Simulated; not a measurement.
# What other settings do to the phonons of K(110) slab, 5 layers

Which inputs matter for the phonons of K(110) slab, 5 layers, and which break the run?

Main program and level: unnamed code; DFT PBEsol, scalar-relativistic, plane waves, PAW.

Report form: the programs' logs are mostly left out.

## Step 1: The starting structure

The cell holds 5 atoms: 5 K. Its edges and angles: a = 4.507 Å, b = 4.507 Å, c = 53.498 Å, α = 90.0°, β = 90.0°, γ = 66.9°. Vacuum lies along c.

## Step 2: Modes at Γ

The cell comes from relaxations at this level that are not shown. The zone centre comes first: it holds the modes that light can see, as far as symmetry allows. No field response is asked, since the mesh shows no gap.

input.yaml reads:

```yaml
crystal:
  lattice:
    - [2.4828484908, 3.7611690649, 0.0]
    - [-2.4828484908, 3.7611690649, 0.0]
    - [0.0, 0.0, 53.498429536]
  atoms:
    - { symbol: K, position: [0.0, 0.0, 0.1203417947] }
    - { symbol: K, position: [0.5, 0.5, 0.18986689] }
    - { symbol: K, position: [0.0, 0.0, 0.2602809114] }
    - { symbol: K, position: [0.5, 0.5, 0.3306949329] }
    - { symbol: K, position: [0.0, 0.0, 0.4002200282] }
  periodic: [true, true, false]
kpoints:
  mp_grid: { grid: [8, 8, 1] }
hamiltonian:
  xc: pbesol
scf:
  occupations: { method: methfessel_paxton, width: 0.15 }
output:
  eigenvalues: true
phonons:
  method: dfpt
```

Run with:

```sh
> dft run input.yaml --threads 8 --pin off --max-ram 14336MiB --backend cpu --events-out ev --progress --plain --runs-dir out
```

Wall time 3.2 min (8 threads of Arm Neoverse V2, shared host); peak memory 3.4 GiB; 24 min of CPU time.

This step gave:

| Item | Value |
| --- | --- |
| gap on the k-mesh | 0 eV |
| sum-rule residual before enforcement | 4.73e-5 eV/Å² |
| point group | mmm |
| area per atom | 3.735 Å² |
| highest optical mode at the zone centre (no LO-TO term) | 75.84 cm⁻¹ |
| lowest optical zone-centre mode | -7.14 cm⁻¹ |

Patterns of degenerate modes are one choice out of their space. Modes at Γ (negative means imaginary):

```csv
mode,frequency (cm⁻¹),symmetry
1,-7.1,B2u
2,-5.9,B3g
3,-4.0,B2u
4,-1.8,B3g
5,0.0,acoustic
6,0.0,acoustic
7,0.0,acoustic
8,15.0,B2g
9,24.5,Ag
10,29.2,B3u
11,40.3,B2g
12,46.2,B3u
13,47.3,B1u
14,65.3,Ag
15,75.8,B1u
```

Displacements in mode 8 (15.0 cm⁻¹), the largest set to 1:
```
K1   1.00  0.00  0.00
K2   0.65  0.00  0.00
K3   0.00  0.00  0.00
K4  -0.65  0.00  0.00
K5  -1.00  0.00  0.00
```

Displacements in mode 15 (75.8 cm⁻¹), the largest set to 1:
```
K1   0.00  0.00  0.35
K2   0.00  0.00 -0.85
K3   0.00  0.00  1.00
K4   0.00  0.00 -0.85
K5   0.00  0.00  0.35
```

Before it was imposed, the acoustic sum rule was missed by 4.7e-5 eV/Å². Small misses are needed for a sound result but don't prove that mesh and cutoff are converged. The lowest optical mode is slightly imaginary, 7.1i cm⁻¹, too near zero to call.

## Step 3: Response at finite wavevector

Stability and thermal properties need the whole zone. Linear response on a 2×2×1 q mesh gives force constants as far as a supercell of that size would.

Changes to input.yaml since step 2:

```diff
@@ -22 +22,6 @@
   method: dfpt
+  qmesh: [2, 2, 1]
+  temperatures: { t_max: 1000, t_step: 50 }
+  qpath:
+    path: [[0.0, 0.0, 0.0], [0.5, 0.5, 0.0], [0.64105815, 0.35894185, 0.0]]
+    npoints: 10
```

Run time: 11 min. Hardware: 8 threads; peak memory 4.5 GiB; 83 min of CPU time.

Numbers from this step:

| Quantity | Value |
| --- | --- |
| sum-rule residual before enforcement | 4.51e-5 eV/Å² |
| lowest frequency on the path | -9.298 cm⁻¹ |
| highest frequency on the path or at a solved wavevector | 80.9 cm⁻¹ |
| lowest mode on the q mesh (acoustic modes at Γ apart) | -9.3 cm⁻¹ |

Frequencies (cm⁻¹) solved at each irreducible wavevector; negative means imaginary. Frequencies by wavevector, by row:

```csv
q in reciprocal lattice units,star,mode 1,mode 2,mode 3,mode 4,mode 13,mode 14,mode 15
0 0 0,1,-7.1,-5.9,-4,-1.8,47.3,65.3,75.8
0 -0.5 0,2,22.5,24.9,28.3,29.8,77.8,79.5,80.9
-0.5 -0.5 0,1,-9.3,20.1,44.3,48.8,79.3,80.6,80.8
```

Symmetry leaves 3 wavevectors to solve. The lowest mode among them, the acoustic zeros apart, lies at q = (-0.5, -0.5, 0) and is slightly imaginary, 9.3i cm⁻¹, too near zero to call.

## Step 4: Test: Raman on, field off

The change under test: Raman on, field off. Against the base run the input also has no q mesh and a cap on SCF iterations.

input.yaml, the sections that differ from step 3:

```yaml
scf:
  occupations: { method: methfessel_paxton, width: 0.15 }
  max_iter: 100
phonons:
  method: dfpt
  raman: true
  dielectric: false
# crystal, kpoints, hamiltonian, output: as in step 3
```

Wall time 0.02 s (8 threads); peak memory 0.032 GiB.

The input was rejected at the start.

The program's message: “Error: invalid value for `phonons.raman`: set without dielectric: true under method: dfpt — Raman tensors are formed of the response to a field; remove raman, or set dielectric: true”

The fault put into the input: Raman tensors without the field response.

## Step 5: Test: cold smearing 0.2 eV

The change under test: cold smearing 0.2 eV. Smearing changes how the states near the Fermi level or the gap screen a displacement.

input.yaml, the sections that differ from step 4:

```yaml
scf:
  occupations: { method: cold, width: 0.2 }
phonons:
  method: dfpt
  qmesh: [2, 2, 1]
  temperatures: { t_max: 1000, t_step: 50 }
  qpath:
    path: [[0.0, 0.0, 0.0], [0.5, 0.5, 0.0], [0.64105815, 0.35894185, 0.0]]
    npoints: 10
# crystal, kpoints, hamiltonian, output: as in step 4
```

Elapsed: 6.6 min, on 8 threads; peak memory 4.8 GiB.

The run was cut off at the time limit after its SCF cycle had converged; no result of it is taken.

The program's message: “Warning: render”

## Step 6: Results

```
highest optical mode at the zone centre (no LO-TO term), base : 75.8 cm⁻¹
lowest optical zone-centre mode, base                         : -7.1 cm⁻¹
```

What this shows: With Raman on, field off the run was refused at the start: Raman tensors without the field response. With cold smearing 0.2 eV the run was stopped at its time limit after 398 s, which says nothing on the setting. With no gap, or one that is small against the smearing, the frequencies hang on the k mesh and the smearing, most of all near Kohn anomalies. In a sheet or slab the interpolated bending branch near Γ is rough, since the rotational sum rule isn't imposed. An optical mode within 15 cm⁻¹ of zero is at the mercy of small errors in the force constants, and even its sign is uncertain. A phonon run warned that its eigensolver left some bands unconverged in a pass. The starting cell was built on a prototype and not taken from a measurement. These are harmonic frequencies at zero temperature: anharmonic shifts, linewidths and thermal expansion are left out.

[Logs are printed without paths, hosts, clocks, repeated set-up lines and the standing remarks that a program may print on its own settings, such as how far it seeks lower states.]

[Hosts, paths, dates, database ids (printed as entryN), source tags and the programs' standing remarks are cut or masked in the printed files.]
